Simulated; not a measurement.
# Photoemission of amorphous Al2O3, part 2 of 7

Aim: make a small model of amorphous Al2O3 and see how disorder spreads its core levels and valence spectrum.

DFT, r2SCAN, plane-wave PAW, default files, scalar-relativistic.

So far: The starting structure; Relaxation.

## (3) Dynamics at 3500 K

A short run with the thermostat set to 3500 K, starting from rest and too brief to equilibrate, lets the random network rearrange; the cutoff and mesh are cut down, since only a plausible structure is wanted. It starts from the last accepted geometry of the run before, which hadn't met its force target.

Input file input.yaml:

```yaml
crystal:
  lattice:
    - [7.5882080952, 0.0, 0.0]
    - [0.0, 7.5882080952, 0.0]
    - [0.0, 0.0, 7.5882080952]
  atoms:
    - { symbol: Al, position: [0.63177616, 0.83534636, 0.73543094] }
    - { symbol: Al, position: [0.16879018, 0.28452159, 0.9111549] }
    - { symbol: Al, position: [0.04049836, 0.83841625, 0.84422421] }
    - { symbol: Al, position: [0.50025737, 0.29615398, 0.2737815] }
    - { symbol: Al, position: [0.22699351, 0.43592808, 0.53079949] }
    - { symbol: Al, position: [0.7029769, 0.97269077, 0.35308389] }
    - { symbol: Al, position: [0.26350582, 0.60456355, 0.14706647] }
    - { symbol: Al, position: [0.96652674, 0.7104394, 0.4749112] }
    - { symbol: Al, position: [0.53490955, 0.40720022, 0.71447461] }
    - { symbol: Al, position: [0.8003344, 0.17666516, 0.97807399] }
    - { symbol: Al, position: [0.31814705, 0.83291298, 0.42057966] }
    - { symbol: Al, position: [0.67892366, 0.57930515, 1.06073422] }
    - { symbol: Al, position: [0.83020641, 0.14279208, 0.63811837] }
    - { symbol: Al, position: [0.1420251, -0.03020542, 0.16243163] }
    - { symbol: Al, position: [0.96145466, 0.3191548, 0.27463388] }
    - { symbol: Al, position: [0.45911722, 0.96312, -0.00135737] }
    - { symbol: O, position: [0.16919568, 0.22957831, 0.41456401] }
    - { symbol: O, position: [0.36707335, 0.83947065, 0.18118362] }
    - { symbol: O, position: [0.48360442, 0.37768166, 0.49138676] }
    - { symbol: O, position: [0.83154691, 0.94377828, 0.84409467] }
    - { symbol: O, position: [0.64631398, 0.6001488, 0.81248365] }
    - { symbol: O, position: [0.77954544, 0.64575324, 0.32744582] }
    - { symbol: O, position: [0.80219519, 0.38898577, 0.09457898] }
    - { symbol: O, position: [0.72336972, 0.78332222, 0.19155787] }
    - { symbol: O, position: [0.65187169, 0.22207035, 0.78593957] }
    - { symbol: O, position: [0.97850835, 0.23240612, 0.79460789] }
    - { symbol: O, position: [0.14216097, 0.40436068, 0.11064852] }
    - { symbol: O, position: [0.47489921, 0.48360021, 0.12263462] }
    - { symbol: O, position: [0.09072339, 0.88642021, 0.37429205] }
    - { symbol: O, position: [0.29985498, 0.4057564, 0.76010501] }
    - { symbol: O, position: [0.52253469, 0.89331288, 0.51766899] }
    - { symbol: O, position: [0.11768813, 0.74110237, 0.66090557] }
    - { symbol: O, position: [-0.04214421, 0.10860785, 0.14171817] }
    - { symbol: O, position: [1.09374531, 0.75223346, 0.04569471] }
    - { symbol: O, position: [0.27935699, 0.60783296, 0.38363774] }
    - { symbol: O, position: [0.3043795, 0.1429804, 0.30783447] }
    - { symbol: O, position: [0.78304455, 0.19264746, 0.4165546] }
    - { symbol: O, position: [0.59494217, 0.10659236, 0.14482681] }
    - { symbol: O, position: [0.24560845, 0.06118665, 0.95211648] }
    - { symbol: O, position: [-0.00867517, 0.47007396, 0.47300403] }
kpoints:
  mp_grid: { grid: [1, 1, 1] }
scf:
  occupations: { method: fermi_dirac, width: 0.1 }
  n_extra_bands: 26
hamiltonian:
  xc: r2scan
  pseudopotentials: { kind: paw }
output:
  forces: true
basis:
  ecutwfc: 320
md:
  timestep: 1.5
  n_steps: 150
  ensemble: nvt_langevin
  temperature: 3500
  seed: 2
```

On the command line:

```bash
$ dft run input.yaml --threads 8 --pin off --max-ram 40960MiB --backend cuda --events-out ev --progress --plain --runs-dir out
```

Numbers of over 12 decimals in the logs are rounded to 6 here.

Log:

```text
Warning: md: disabling space-group detection — thermal motion breaks the input geometry's symmetry, so no spatial operation reduces the k-mesh or symmetrises the density; time reversal is kept, so that k and −k are solved as one point where they differ and the mesh holds both, and exact exchange and, on two spinor components, a DFT+U term hold to it where the run has them: on two components no moment then forms, and  [...]
[...]
Crystal: 40 atoms, lattice volume = 436.936 Å³
Basis set: ecut = 320 eV, 5695 PW (Γ), exchange–correlation on 180×180×180 points (64 copies of the dense FFT grid, shifted against one another)
Bands: 122, of which v1, the nominal top of the filled ones, is band 96 counted from 1 (95 counted from 0)
Symmetry: 1 space group operations
k-points: 1
[...]
SCF iter   1: F=—  HF=-22329.511690 eV  |F-HF|=—  |Δ(HF+E_count)|=         —  Δρ=1.62e-2  dr2=6.84e-1  dr2_τ=2.30e0  ethr=1.77e-3  ⟨swp⟩=6.0  Hψ=529  notcnv=0  defer=10
[...]
SCF iter   2: F=—  HF=-22331.017912 eV  |F-HF|=—  |Δ(HF+E_count)|=    1.51e0  Δρ=9.11e-3  dr2=2.16e-1  dr2_τ=2.55e-2  ethr=3.56e-4  ⟨swp⟩=2.0  Hψ=223  notcnv=0  defer=16
[...]
SCF iter  10: F=-22330.981904 eV  HF=-22330.981904 eV  |F-HF|=6.38e-9  |Δ(HF+E_count)|=   3.96e-8  Δρ=2.65e-6  dr2=2.94e-8  dr2_τ=4.18e-9  ethr=2.08e-11  ⟨swp⟩=3.0  Hψ=481  notcnv=0
SCF 1 converged in 10 iterations: F = -22330.981904 eV  dr2 = 2.94e-8
[...]
md step     0: t =     0.00 fs  T =     0.0 K  F+E_penalty+E_count = -22330.98190361 eV  E_kin = 0.000000 eV  (10 SCF iters)
[...]
SCF 2 converged in 7 iterations: F = -22330.981098 eV  dr2 = 1.83e-8
[...]
md step     2: t =     3.00 fs  T =   228.7 K  F+E_penalty+E_count = -22330.95766838 eV  E_kin = 1.182390 eV  (8 SCF iters)
[...]
SCF 5 converged in 9 iterations: F = -22330.786707 eV  dr2 = 3.36e-9
[...]
md step     5: t =     7.50 fs  T =   477.7 K  F+E_penalty+E_count = -22330.65745000 eV  E_kin = 2.469952 eV  (7 SCF iters)
[... from here on, the SCF cycles and remarks between the steps are left out ...]
md step     8: t =    12.00 fs  T =   681.0 K  F+E_penalty+E_count = -22329.92092016 eV  E_kin = 3.520864 eV  (7 SCF iters)
md step    11: t =    16.50 fs  T =   807.8 K  F+E_penalty+E_count = -22328.94669485 eV  E_kin = 4.176543 eV  (7 SCF iters)
md step    14: t =    21.00 fs  T =   727.1 K  F+E_penalty+E_count = -22328.20850461 eV  E_kin = 3.759375 eV  (7 SCF iters)
md step    17: t =    25.50 fs  T =   906.1 K  F+E_penalty+E_count = -22327.81378945 eV  E_kin = 4.684752 eV  (7 SCF iters)
md step    20: t =    30.00 fs  T =   988.1 K  F+E_penalty+E_count = -22327.46652982 eV  E_kin = 5.109013 eV  (10 SCF iters)
md step    23: t =    34.50 fs  T =  1087.1 K  F+E_penalty+E_count = -22327.20163913 eV  E_kin = 5.620624 eV  (7 SCF iters)
md step    24: t =    36.00 fs  T =  1135.7 K  F+E_penalty+E_count = -22327.16729368 eV  E_kin = 5.872244 eV  (8 SCF iters)
md step    25: t =    37.50 fs  T =  1409.2 K  F+E_penalty+E_count = -22327.23013843 eV  E_kin = 7.286127 eV  (8 SCF iters)
md step    26: t =    39.00 fs  T =  1433.9 K  F+E_penalty+E_count = -22327.28358527 eV  E_kin = 7.413733 eV  (8 SCF iters)
md step    27: t =    40.50 fs  T =  1642.8 K  F+E_penalty+E_count = -22327.28235214 eV  E_kin = 8.494092 eV  (8 SCF iters)
md step    28: t =    42.00 fs  T =  1690.3 K  F+E_penalty+E_count = -22327.20689619 eV  E_kin = 8.739545 eV  (9 SCF iters)
md step    29: t =    43.50 fs  T =  1712.9 K  F+E_penalty+E_count = -22327.00343879 eV  E_kin = 8.856418 eV  (7 SCF iters)
md step    30: t =    45.00 fs  T =  1576.4 K  F+E_penalty+E_count = -22326.70220657 eV  E_kin = 8.150814 eV  (11 SCF iters)
md step    31: t =    46.50 fs  T =  1560.8 K  F+E_penalty+E_count = -22326.35289012 eV  E_kin = 8.069881 eV  (9 SCF iters)
md step    32: t =    48.00 fs  T =  1435.5 K  F+E_penalty+E_count = -22326.01222132 eV  E_kin = 7.421870 eV  (8 SCF iters)
md step    33: t =    49.50 fs  T =  1414.5 K  F+E_penalty+E_count = -22325.74809089 eV  E_kin = 7.313393 eV  (9 SCF iters)
md step    34: t =    51.00 fs  T =  1516.3 K  F+E_penalty+E_count = -22325.62623187 eV  E_kin = 7.840125 eV  (9 SCF iters)
md step    35: t =    52.50 fs  T =  1540.9 K  F+E_penalty+E_count = -22325.60015295 eV  E_kin = 7.967262 eV  (9 SCF iters)
md step    36: t =    54.00 fs  T =  1438.3 K  F+E_penalty+E_count = -22325.57500024 eV  E_kin = 7.436524 eV  (9 SCF iters)
md step    37: t =    55.50 fs  T =  1509.0 K  F+E_penalty+E_count = -22325.57932953 eV  E_kin = 7.801907 eV  (10 SCF iters)
md step    38: t =    57.00 fs  T =  1545.5 K  F+E_penalty+E_count = -22325.65481173 eV  E_kin = 7.990897 eV  (9 SCF iters)
md step    39: t =    58.50 fs  T =  1679.0 K  F+E_penalty+E_count = -22325.84365251 eV  E_kin = 8.681172 eV  (8 SCF iters)
md step    40: t =    60.00 fs  T =  1775.1 K  F+E_penalty+E_count = -22326.14426732 eV  E_kin = 9.177911 eV  (11 SCF iters)
md step    41: t =    61.50 fs  T =  1929.3 K  F+E_penalty+E_count = -22326.51804220 eV  E_kin = 9.975112 eV  (8 SCF iters)
md step    42: t =    63.00 fs  T =  1938.7 K  F+E_penalty+E_count = -22326.86723639 eV  E_kin = 10.024048 eV  (9 SCF iters)
md step    43: t =    64.50 fs  T =  2080.5 K  F+E_penalty+E_count = -22327.19583032 eV  E_kin = 10.757088 eV  (9 SCF iters)
md step    44: t =    66.00 fs  T =  2137.2 K  F+E_penalty+E_count = -22327.49219685 eV  E_kin = 11.050305 eV  (9 SCF iters)
md step    45: t =    67.50 fs  T =  2276.3 K  F+E_penalty+E_count = -22327.71440828 eV  E_kin = 11.769205 eV  (8 SCF iters)
md step    46: t =    69.00 fs  T =  2317.9 K  F+E_penalty+E_count = -22327.86264368 eV  E_kin = 11.984690 eV  (8 SCF iters)
md step    47: t =    70.50 fs  T =  2202.2 K  F+E_penalty+E_count = -22327.93146323 eV  E_kin = 11.386282 eV  (9 SCF iters)
md step    48: t =    72.00 fs  T =  2215.8 K  F+E_penalty+E_count = -22327.92842718 eV  E_kin = 11.456414 eV  (8 SCF iters)
[...]
SCF iter   1: F=—  HF=-22327.837872 eV  |F-HF|=—  |Δ(HF+E_count)|=         —  Δρ=9.52e-4  dr2=2.89e-3  dr2_τ=1.88e-2  ethr=1.23e-5  ⟨swp⟩=4.0  Hψ=341  notcnv=0  defer=18
[...]
SCF iter   9: F=-22327.838412 eV  HF=-22327.838412 eV  |F-HF|=1.49e-8  |Δ(HF+E_count)|=   6.01e-9  Δρ=2.08e-6  dr2=2.42e-8  dr2_τ=1.07e-9  ethr=2.08e-11  ⟨swp⟩=4.0  Hψ=382  notcnv=0
SCF 50 converged in 9 iterations: F = -22327.838412 eV  dr2 = 2.42e-8
md step    49: t =    73.50 fs  T =  2139.1 K  F+E_penalty+E_count = -22327.83841218 eV  E_kin = 11.059972 eV  (9 SCF iters)
[...]
iter 1 solved again at ethr=6.68e
```

Run time: 37 s. Hardware: 1 × NVIDIA GB200 with 8 threads of Arm Neoverse V2, shared host; peak memory 1 GiB.

In the SCF lines HF is the Harris–Foulkes energy and dr2 the Hartree energy of the density residual, in eV; the loop may stop once dr2 is under the threshold and the program's other checks hold. Hψ counts applications of the Hamiltonian.

Rows from the run:

```
time (fs)  T (K)  potential (meV/atom)
      0.0      0                   0.0
     15.0    791                  43.4
     30.0    988                  87.9
     45.0   1576                 107.0
     60.0   1775                 120.9
     75.0   2161                  84.2
     90.0   2118                 133.2
    105.0   2216                 151.4
    120.0   3437                 109.0
    135.0   3369                  98.2
    150.0   3073                 143.3
    165.0   3589                  97.5
    180.0   3331                 130.7
    195.0   2932                 142.0
    210.0   3267                 180.0
    225.0   3919                  75.8
```

Mean square displacement at the end: Al 0.26 Å², O 0.70 Å².

Positions (Å) and forces (eV/Å) at 225.0 fs:

```xyz
40
Lattice="7.588 0.000 0.000 0.000 7.588 0.000 0.000 0.000 7.588" Properties=species:S:1:pos:R:3:forces:R:3 pbc="T T T"
Al    4.779    5.922    5.359   -4.035   -0.636    0.280
Al    1.237    1.912    6.864    1.490    0.923   -1.387
Al    0.049    6.762    6.396    2.134   -3.146   -3.449
Al    3.323    2.631    1.582   -1.040   -0.667    0.516
Al    1.418    3.267    3.971    1.522   -0.553   -0.726
Al    4.959    7.506    2.248   -0.026   -2.667   -0.166
Al    1.245    4.587    0.914    0.125   -0.643   -3.838
Al    7.529    5.436    3.802   -3.439    0.618   -2.209
Al    3.861    2.648    5.029   -0.766    3.103    0.393
Al    5.538    1.627    7.181    0.059    0.731   -0.584
Al    2.097    6.799    3.560    2.313   -0.076   -0.845
Al    4.631    4.781    8.035    2.707    0.155    0.243
Al    6.890    1.722    4.543   -1.752   -0.595    0.558
Al    0.454    0.168    1.049    2.035   -3.822    3.879
Al    6.792    2.271    1.885   -1.543    2.211   -0.914
Al    3.221    7.437    0.095    2.102   -0.802    2.554
O     0.961    1.567    4.158   -0.273    1.454    0.398
O     2.905    6.875    1.692    0.758   -0.009    2.136
O     3.125    2.517    3.419    0.932    1.407   -1.555
O     6.468    5.860    5.326    1.410    1.493   -0.687
O     4.107    4.353    5.808    3.445   -0.025   -1.727
O     5.593    5.696    2.314   -0.538    1.692   -0.296
O     5.400    3.114    0.652    1.753    1.805    1.301
O     4.524    6.322   -0.309    0.465    2.019   -2.152
O     5.025    1.494    5.485    1.342    0.782    1.384
O     7.234    0.868    6.201   -0.044    2.163    0.346
O     0.303    3.249   -0.008   -0.791    0.942    0.995
O     3.102    4.188    0.685   -3.336   -1.717    1.794
O     0.640    7.195    2.820   -3.305   -0.912   -2.270
O     2.520    2.884    6.067   -4.117   -3.011   -0.435
O     3.545    6.892    4.427    3.485    0.279   -0.004
O     1.286    5.785    4.785   -0.169   -0.614    1.452
O    -1.327    0.605    0.788    6.116   -0.763    2.299
O     7.784    5.902    0.336    0.916    2.380   -0.226
O     1.457    4.465    2.534   -1.127   -0.562    3.907
O     1.571    1.662    1.085   -0.528   -1.088    1.155
O     5.917    1.224    3.145    0.390    0.797   -1.098
O     4.294    1.250    0.895   -5.547   -1.670   -0.609
O     1.880    0.048    6.758   -3.339    0.990   -0.628
O    -0.496    3.625    3.788    0.218   -1.968    0.214
```

The pair distribution g(r) has structure finer than the step of the table below, so its rows give means over 0.2 Å, whole bins alone (the curve runs from 0.0332 to 5.28 Å). Peaks (Å: height): O–O 2.49: 1.80, 2.76: 2.04, 2.89: 2.10, 3.69: 0.921, 3.95: 0.888, 4.55: 1.01, 5.21: 1.50; O–Al 1.83: 4.40, 4.35: 1.65; Al–Al 2.69: 1.84, 3.22: 2.71, 4.75: 0.908, 5.21: 1.47.

From the last frames. The pair distribution g(r) by r; means over each step:

```
r (Å)     O–O    O–Al  Al–Al
  1.2       0       0      0
  1.4       0  0.0149      0
  1.6       0    1.82      0
  1.8       0    4.09      0
  2.0  0.0656    2.42      0
  2.2   0.375   0.831  0.110
  2.4    1.25   0.570  0.193
  2.6    1.72   0.436   1.01
  2.8    1.84   0.302   1.54
  3.0    1.87   0.450   1.51
  3.2    1.37   0.601   2.27
  3.4   0.795   0.865   1.56
  3.6   0.730    1.03   1.27
  3.8   0.677    1.12  0.727
  4.0   0.765    1.25  0.447
  4.2   0.598    1.36  0.616
  4.4   0.847    1.50  0.697
  4.6   0.937    1.21  0.755
  4.8    1.13    1.02  0.737
  5.0    1.18   0.866   1.13
```

Beyond half the shortest lattice vector, 3.8 Å, g(r) counts periodic images.

This step gave:

* free energy: -22327.9516 eV
* energy at zero smearing: -22327.9513 eV
* smearing term TS: 6.69e-4 eV
* Fermi energy: 6.876 eV
* gap by band count: 1.744 eV
* symmetry operations: 1

(Part 2 of 7 ends here.)

[Logs are printed without paths, hosts, clocks, repeated set-up lines and the standing remarks that a program may print on its own settings, such as how far it seeks lower states.]

[Hosts, paths, dates, database ids (printed as entryN), source tags and the programs' standing remarks are cut or masked in the printed files.]

[Maps of the electrostatic potential energy from the program leave out the sawtooth potential of an applied field or a dipole correction, so their vacuum need not be flat; work functions include it.]
